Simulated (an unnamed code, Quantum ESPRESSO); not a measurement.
# 1T-CoClI, 1 layer: simulated STM images, part 3 of 5

Wanted: constant-height and constant-current maps of 1T-CoClI, 1 layer.

Quantum ESPRESSO 7.5; plane-wave DFT, PBE, GBRV ultrasoft pseudopotentials; geometry and cross-check by the unnamed code with PAW datasets.

So far. Step 2 (Relaxation with the unnamed code): The relaxation lowers the energy by 127 meV an atom. Step 4 (Electrostatic potential): The vacuum slopes by 66 meV/Å, alike on both sides: the field of the images of an uncorrected polar slab, so these levels are no clean work functions.

**5. Denser mesh at fixed density**

An energy window needs more k-points and empty bands than the ground state, and tightly converged tails in the vacuum.

Input file nscf.in:

```
&control
  prefix = 'nscf'
  outdir = './out'
  pseudo_dir = './pseudo'
  calculation = 'nscf'
/
&system
  ibrav = 0
  nat = 3
  ntyp = 3
  ecutwfc = 40
  ecutrho = 200
  occupations = 'smearing'
  smearing = 'gaussian'
  degauss = 0.01
  nbnd = 23
  nspin = 2
  starting_magnetization(2) = 0.5
/
&electrons
  conv_thr = 1e-09
  mixing_beta = 0.4
  electron_maxstep = 120
  mixing_mode = 'local-TF'
  diago_full_acc = .true.
/
ATOMIC_SPECIES
  I   126.9045  i_pbe_v1.uspp.F.UPF
  Co  58.9332  co_pbe_v1.2.uspp.F.UPF
  Cl  35.4500  cl_pbe_v1.4.uspp.F.UPF
CELL_PARAMETERS angstrom
  3.58520100001537 0.00000000000000 0.00000000000000
  -1.79260050000769 3.10487514368669 0.00000000000000
  0.00000000000000 0.00000000000000 18.47932264390000
ATOMIC_POSITIONS crystal
  I   0.666666666667 0.333333333333 0.419931561794
  Co  0.000000000000 0.000000000000 0.515763202579
  Cl  0.333333333333 0.666666666667 0.582987421027
K_POINTS automatic
  24 24 1 0 0 0
```

Run with:

```bash
$ cp -r out/scf.save out/nscf.save
$ cp out/scf.xml out/nscf.xml
$ OMP_NUM_THREADS=1 mpirun -n 4 pw.x -nk 1 -in nscf.in > nscf.out
```

What it wrote:

```text
[banner, memory and clock lines left out]
Program PWSCF v.7.5 starts
[citation notice left out]

[...]
Message from routine setup:
[...]
bravais-lattice index     =            0
     lattice parameter (alat)  =       6.7750  a.u.
     unit-cell volume          =    1388.1625 (a.u.)^3
     number of atoms/cell      =            3
     number of atomic types    =            3
     number of electrons       =        31.00
     number of Kohn-Sham states=           23
     kinetic-energy cutoff     =      40.0000  Ry
     charge density cutoff     =     200.0000  Ry
     Exchange-correlation=  SLA  PW   PBX  PBC
                           (   1   4   3   4   0   0   0)

[...]
PseudoPot. # 1 for I  read from file:
     ./pseudo/i_pbe_v1.uspp.F.UPF
     Pseudo is Ultrasoft + core correction, Zval =  7.0
     Generated by new atomic code, or converted to UPF format
     Using radial grid of  893 points,  6 beta functions with:
                l(1) =   0
                l(2) =   0
                l(3) =   1
                l(4) =   1
                l(5) =   2
                l(6) =   2
     Q(r) pseudized with  8 coefficients,  rinner =    1.500   1.500   1.500
                                                       1.500   1.500

     PseudoPot. # 2 for Co read from file:
     ./pseudo/co_pbe_v1.2.uspp.F.UPF
     Pseudo is Ultrasoft + core correction, Zval = 17.0
     Generated by new atomic code, or converted to UPF format
     Using radial grid of  863 points,  6 beta functions with:
                l(1) =   0
                l(2) =   0
                l(3) =   1
                l(4) =   1
                l(5) =   2
                l(6) =   2
     Q(r) pseudized with  8 coefficients,  rinner =    1.200   1.200   1.200
                                                       1.200   1.200

     PseudoPot. # 3 for Cl read from file:
     ./pseudo/cl_pbe_v1.4.uspp.F.UPF
     Pseudo is Ultrasoft + core correction, Zval =  7.0
     Generated by new atomic code, or converted to UPF format
     Using radial grid of  909 points,  6 beta functions with:
                l(1) =   0
                l(2) =   0
                l(3) =   1
                l(4) =   1
                l(5) =   2
                l(6) =   2
     Q(r) pseudized with  8 coefficients,  rinner =    1.300   1.300   1.300
                                                       1.300   1.300

     atomic species   valence    mass     pseudopotential
     I                 7.00   126.90450     I ( 1.00)
     Co               17.00    58.93320     Co( 1.00)
     Cl                7.00    35.45000     Cl( 1.00)

     Starting magnetic structure
     atomic species   magnetization
     I               0.000
     Co              0.500
     Cl              0.000

      6 Sym. Ops. (no inversion) found

[...]
number of k points=    61  Gaussian smearing, width (Ry)=  0.0100
[...]
Dense  grid:    66397 G-vectors     FFT dimensions: (  32,  32, 160)

     Smooth grid:    47547 G-vectors     FFT dimensions: (  27,  27, 144)

     Check: negative core charge=   -0.000007
     Generating pointlists ...
     new r_m :   0.3134 (alat units)  2.1235 (a.u.) for type    1
     new r_m :   0.2778 (alat units)  1.8818 (a.u.) for type    2
     new r_m :   0.2778 (alat units)  1.8818 (a.u.) for type    3

     The potential is recalculated from file :
     ./out/nscf.save/charge-density

     negative rho (up, down):  7.557E-03 7.244E-03
     Starting wfcs are   21 randomized atomic wfcs +    2 random wfcs

     Band Structure Calculation
     Davidson diagonalization with overlap

     ethr =  3.23E-12,  avg # of iterations = 71.1

     End of band structure calculation

     Number of k-points >= 100: set verbosity='high' to print the bands.

     the Fermi energy is    -1.0411 ev
     (compare with:    -1.0407 eV, computed in scf)

[...]
```

Routines nest. By routine:

```tsv
routine	calls
PWSCF	1
electrons	1
c_bands	1
cegterg	494
h_psi	9288
vloc_psi	9288
fftw	218770
cdiaghg	8794
h_psi:calbec	9288
calbec	9288
add_vuspsi	9288
s_psi	9288
g_psi	8672
init_run	1
```

**6. Image for the window -1 to 0 eV**

plot_num = 10 sums |ψ|² between emin and emax. In the Tersoff-Hamann picture the current is taken as proportional to this sum, best at low bias; filled states show at negative sample bias.

Input file ildos0.in:

```
&inputpp
  prefix = 'nscf'
  outdir = './out'
  filplot = 'ildos0.dat'
  plot_num = 10
  emin = -2.0411
  emax = -1.0411
/
```

Run with:

```bash
$ OMP_NUM_THREADS=1 mpirun -n 4 pp.x -in ildos0.in > ildos0.out
```

What it wrote:

```text
[banner, memory and clock lines left out]
Program POST-PROC v.7.5 starts

          URL

     ./out/nscf.save/

     IMPORTANT: XC functional enforced from input :
     Exchange-correlation= PBE
                           (   1   4   3   4   0   0   0)
     Any further DFT definition will be discarded
     Please, verify this is what you really want

     Check: negative core charge=   -0.000007

     negative rho (up, down):  7.557E-03 7.244E-03

     Calling punch_plot, plot_num =  10
     Writing data to file  ildos0.dat
     Message from routine chdens:
     namelist plot not found or invalid, exiting
```

Read from the output:

- corrugation, -1 to 0 eV, current set at 2.5 Å: 0.6188 Å
- decay constant κ of the states from -1 to 0 eV (the density falls as exp(−2κz)): 1.408 Å⁻¹

Window -1 to 0 eV. Planar mean of the window's density against height over the top atom:

```tsv
height over the top atom (Å)	planar mean of the window's density (e/Å³)
1.50	0.00117
1.70	6.5e-4
1.90	3.6e-4
2.10	2.0e-4
2.30	1.1e-4
2.50	6.3e-5
2.70	3.5e-5
2.90	2.0e-5
3.10	1.1e-5
3.30	6.4e-6
3.50	3.6e-6
3.70	2.1e-6
3.90	1.2e-6
4.10	7.4e-7
4.30	4.5e-7
4.50	2.5e-7
4.70	1.2e-7
4.90	5.6e-8
```

Density over a1 and a2. Window -1 to 0 eV about the Fermi level; constant height, 2.5 Å over the top atom.

Ten even steps from '0' (0.24 × 1e-4 e/Å³) to '9' (1.47 × 1e-4 e/Å³), each cell a mean:
```
00011112234444545544442221110100
11111222334445555544433221110100
11122234556666766655443221110110
11222345667777777665443221110001
12234556777888877665443221111111
22335666888998887665432221110111
24445667888898876654432111111111
34456788998998876544322210111122
34456777998987765443222201102222
35467788898877755432211112111222
45456776877765544322211001111222
35456666666644432311101001011232
34445555655444222111100001111222
34434444434432221101001001011222
23333333333222110100001001011122
22232232221122110000000001112211
21221221111110110101101002101111
11121111011110110001101111111111
11111011011111111111111110111111
11011001011122122212211211110010
00001011011122222322222111010110
00011111222223333333322221110100
```
Columns: a1 from 0 to 0.969; rows upwards: a2 from 0 to 0.969.

Tip height over the top atom over a1 and a2. Window -1 to 0 eV about the Fermi level; constant current, set by the mean density at 2.5 Å.

Ten even steps from '_' (2.16 Å) to '@' (2.76 Å), each cell a mean:
```
......::::--====++++******##########********++======--::::......
..::::----==++++****######%%####%%%%####****++++==----::::......
::--::====++****########%%%%%%%%%%########**++++++==--::::......
::====++++**######%%%%%%@@@@%%%%%%%%######**++++====--::::..::::
======****##%%%%%%@@@@@@@@@@@@%%@@%%%%####**++====--::--::..--::
==++++**####%%@@%%@@@@@@@@@@@@%%%%@@####****++====--::::::..----
++****######@@@@@@@@@@@@@@@@@@%%@@%%####****++====--::::::--====
++****%%%%%%%%@@@@@@@@@@@@@@@@%%%%%%##****++==----::::::::::--==
**####%%%%%%@@@@@@@@@@@@@@@@%%%%%%##****++==--::::::::::----==++
**####%%%%%%%%@@@@@@@@%%@@%%%%######++++==----::::..::::----++++
**####%%%%%%%%@@%%@@@@%%%%%%######++++------..::......------++++
**####%%####%%%%%%%%########****++++------::__::....::------++++
******##%%####%%########****++++==----::::..__..__..::::----++++
++******##########******++++++------::..__..__..__..::------++++
++**++**********++++++++==------::....__..____..__....------====
======++++++++========--::::::::......__....__::....::::--::--==
====--==========--==--::--::............__..__......::------==--
----::==------::::::::::--::::::..::::::::::..::::::--::::..--::
::::::::::::::--..::::::--::::----------==----::----::::::..--::
..........::::::....----::--------==----------::----..::::..::..
..__......::::----==========++++++++++++++====--==--::--::......
..__....::::::--======++++**************++++++====--::::::......
```
Columns: a1 from 0 to 0.969; rows upwards: a2 from 0 to 0.969.

Density of the states in the window in the ca plane at fractional y = 0.000, with atoms of Co within 0.2 Å of it.

Ten steps, logarithmic in the rise over the least value, from '0' (0.0 Å⁻³) to '9' (4.4 Å⁻³), each cell a mean:
```
00000000000000000000148841000000000000000000
00000000000000000000024420000000000000000000
00000000000000000111001100000000000000000000
00000000000000000111100000000000000000000000
00000000000000000111100000000000000000000000
00000000000000000111012210000000000000000000
00000000000000000000136631000000000000000000
00000000000000000000159952000000000000000000
```
Columns run along c (18.5 Å), rows up along a (3.6 Å). Atoms in or near the plane, at fractional coordinates: Co at (0.52, 0.00).

Shared out to the nearest atoms, the density of the states in the window has 71 % on Co; its largest share on one atom is 71 % (Co2), and it takes 2 of the 3 atoms to pass 80 %.

**7. Image for the window 0 to 1 eV**

Input file ildos1.in:

```
&inputpp
  prefix = 'nscf'
  outdir = './out'
  filplot = 'ildos1.dat'
  plot_num = 10
  emin = -1.0411
  emax = -0.0411
/
```

Run with:

```bash
$ OMP_NUM_THREADS=1 mpirun -n 4 pp.x -in ildos1.in > ildos1.out
```

This step gave:

| Quantity | Value |
| --- | --- |
| corrugation, 0 to 1 eV, current set at 2.5 Å | 0.8897 Å |
| decay constant κ of the states from 0 to 1 eV (the density falls as exp(−2κz)) | 1.222 Å⁻¹ |

Window 0 to 1 eV. Planar mean of the window's density against height over the top atom:

```tsv
height over the top atom (Å)	planar mean of the window's density (e/Å³)
1.50	4.5e-4
1.70	2.7e-4
1.90	1.7e-4
2.10	1.0e-4
2.30	6.3e-5
2.50	3.9e-5
2.70	2.4e-5
2.90	1.4e-5
3.10	8.4e-6
3.30	4.9e-6
3.50	3.0e-6
3.70	2.1e-6
3.90	1.6e-6
4.10	1.1e-6
4.30	5.1e-7
4.50	7.1e-9
4.70	-1.9e-7
4.90	-4.3e-8
```

Density over a1 and a2. Window 0 to 1 eV about the Fermi level; constant height, 2.5 Å over the top atom.

Ten even steps from '0' (1.94 × 1e-5 e/Å³) to '9' (8.16 × 1e-5 e/Å³), each cell a mean:
```
00001111123344444444322111110000
00011111234555555555422111110000
11111222456666666665422111111000
01111235677677777765422111011111
11122456788899877765422111100011
01235677778999887765422101000001
12356678899999877665322100000001
33466678999999876654322110000112
44566789999998766544322211112223
44566778878877655433222211222223
44566678787666544332211111111223
44566677776654443222110111112223
44456566565544332221111011112223
33343343343333221111111111111223
22222222222222221011101111112222
11111111111112221101111011222111
11111111100011111111110111110001
01111101100011121111111211100011
11001110000012221121112210000011
10000010000012222222222100000100
00000111101122233232222100111000
00001101101234344433322101011000
```
Columns: a1 from 0 to 0.969; rows upwards: a2 from 0 to 0.969.

Tip height over the top atom over a1 and a2. Window 0 to 1 eV about the Fermi level; constant current, set by the mean density at 2.5 Å.

Values in Å, 12 rows by 16 columns, each cell a mean:
```
2.04 2.18 2.30 2.40 2.48 2.57 2.58 2.62 2.60 2.58 2.53 2.46 2.34 2.28 2.09 2.03
2.23 2.33 2.45 2.51 2.59 2.64 2.66 2.67 2.65 2.60 2.54 2.47 2.36 2.28 2.10 2.11
2.35 2.47 2.54 2.66 2.70 2.72 2.72 2.71 2.71 2.64 2.54 2.46 2.34 2.27 2.23 2.26
2.47 2.57 2.62 2.70 2.72 2.75 2.74 2.71 2.67 2.60 2.52 2.44 2.37 2.30 2.34 2.38
2.55 2.60 2.67 2.70 2.74 2.74 2.71 2.68 2.62 2.56 2.47 2.38 2.35 2.34 2.37 2.44
2.57 2.64 2.68 2.70 2.71 2.71 2.66 2.64 2.57 2.50 2.44 2.34 2.31 2.36 2.43 2.50
2.55 2.60 2.61 2.67 2.64 2.61 2.57 2.54 2.47 2.41 2.38 2.37 2.37 2.39 2.43 2.49
2.51 2.53 2.54 2.54 2.53 2.51 2.47 2.44 2.41 2.37 2.35 2.35 2.36 2.39 2.43 2.45
2.42 2.45 2.45 2.43 2.44 2.41 2.37 2.33 2.34 2.36 2.35 2.36 2.33 2.34 2.37 2.41
2.29 2.28 2.29 2.29 2.26 2.37 2.33 2.33 2.37 2.38 2.38 2.34 2.33 2.33 2.34 2.27
2.10 2.11 2.12 2.22 2.25 2.38 2.37 2.41 2.44 2.44 2.43 2.37 2.38 2.29 2.21 2.14
2.04 2.07 2.13 2.27 2.36 2.42 2.49 2.52 2.52 2.52 2.47 2.43 2.34 2.28 2.11 2.07
```
Columns: a1 from 0 to 0.969; rows upwards: a2 from 0 to 0.969.

**8. Image for the window -0.3 to 0 eV**

Input file ildos2.in:

```
&inputpp
  prefix = 'nscf'
  outdir = './out'
  filplot = 'ildos2.dat'
  plot_num = 10
  emin = -1.3411
  emax = -1.0411
/
```

Run with:

```bash
$ OMP_NUM_THREADS=1 mpirun -n 4 pp.x -in ildos2.in > ildos2.out
```

Numbers from this step:

| Item | Value |
| --- | --- |
| decay constant κ of the states from -0.3 to 0 eV (the density falls as exp(−2κz)) | 1.275 Å⁻¹ |

Window -0.3 to 0 eV. Planar mean of the window's density against height over the top atom:

```tsv
height over the top atom (Å)	planar mean of the window's density (e/Å³)
1.50	2.3e-4
1.70	1.3e-4
1.90	7.1e-5
2.10	4.1e-5
2.30	2.4e-5
2.50	1.4e-5
2.70	8.3e-6
2.90	4.9e-6
3.10	2.8e-6
3.30	1.6e-6
3.50	9.7e-7
3.70	6.7e-7
3.90	4.9e-7
4.10	3.2e-7
4.30	1.4e-7
4.50	3.2e-9
4.70	-4.5e-8
4.90	-1.5e-9
```

**9. Image for the window 0 to 2.2 eV**

Input file ildos3.in:

```
&inputpp
  prefix = 'nscf'
  outdir = './out'
  filplot = 'ildos3.dat'
  plot_num = 10
  emin = -1.0411
  emax = 1.1589
/
```

Run with:

```bash
$ OMP_NUM_THREADS=1 mpirun -n 4 pp.x -in ildos3.in > ildos3.out
```

Numbers from this step:

* corrugation, 0 to 2.2 eV, current set at 2.5 Å: 0.4420 Å
* decay constant κ of the states from 0 to 2.2 eV (the density falls as exp(−2κz)): 1.174 Å⁻¹

Window 0 to 2.2 eV. The planar mean of the window's density by height over the top atom:

```tsv
height over the top atom (Å)	planar mean of the window's density (e/Å³)
1.50	0.00121
1.70	7.4e-4
1.90	4.6e-4
2.10	2.8e-4
2.30	1.8e-4
2.50	1.1e-4
2.70	6.8e-5
2.90	4.3e-5
3.10	2.7e-5
3.30	1.7e-5
3.50	1.0e-5
3.70	6.4e-6
3.90	4.0e-6
4.10	2.6e-6
4.30	1.7e-6
4.50	1.1e-6
4.70	7.1e-7
4.90	4.1e-7
```

Tip height over the top atom over a1 and a2. Window 0 to 2.2 eV about the Fermi level; constant current, set by the mean density at 2.5 Å.

Values in Å, 12 rows by 16 columns, each cell a mean:
```
2.29 2.36 2.41 2.43 2.50 2.54 2.57 2.57 2.57 2.55 2.53 2.48 2.42 2.38 2.32 2.29
2.36 2.43 2.48 2.55 2.58 2.63 2.63 2.64 2.62 2.59 2.55 2.51 2.44 2.38 2.33 2.32
2.43 2.48 2.56 2.58 2.63 2.65 2.65 2.65 2.62 2.59 2.55 2.49 2.42 2.39 2.39 2.39
2.49 2.55 2.62 2.63 2.66 2.66 2.68 2.65 2.63 2.59 2.53 2.48 2.41 2.40 2.40 2.44
2.52 2.59 2.64 2.64 2.67 2.67 2.65 2.64 2.59 2.55 2.50 2.44 2.41 2.41 2.42 2.50
2.55 2.60 2.64 2.64 2.66 2.65 2.63 2.60 2.56 2.51 2.45 2.42 2.41 2.43 2.46 2.52
2.53 2.58 2.62 2.59 2.60 2.60 2.56 2.54 2.49 2.46 2.42 2.39 2.40 2.43 2.48 2.52
2.51 2.54 2.56 2.55 2.54 2.53 2.51 2.47 2.43 2.41 2.35 2.37 2.38 2.43 2.45 2.50
2.45 2.47 2.48 2.46 2.46 2.46 2.43 2.42 2.43 2.37 2.35 2.39 2.41 2.44 2.41 2.46
2.39 2.40 2.41 2.40 2.40 2.41 2.39 2.41 2.42 2.42 2.43 2.41 2.41 2.39 2.40 2.40
2.31 2.33 2.33 2.37 2.39 2.42 2.42 2.46 2.46 2.48 2.46 2.43 2.41 2.39 2.39 2.33
2.28 2.29 2.34 2.39 2.43 2.49 2.51 2.54 2.54 2.53 2.51 2.49 2.43 2.39 2.33 2.29
```
Columns: a1 from 0 to 0.969; rows upwards: a2 from 0 to 0.969.

(Continued in part 4 of 5.)

[Logs are printed without paths, hosts, clocks, repeated set-up lines and the standing remarks that a program may print on its own settings, such as how far it seeks lower states.]

[Hosts, paths, dates, database ids (printed as entryN), source tags and the programs' standing remarks are cut or masked in the printed files.]

[Maps of the electrostatic potential energy from the unnamed code leave out the sawtooth potential of an applied field or a dipole correction, so their vacuum need not be flat; planar profiles and work functions include it.]
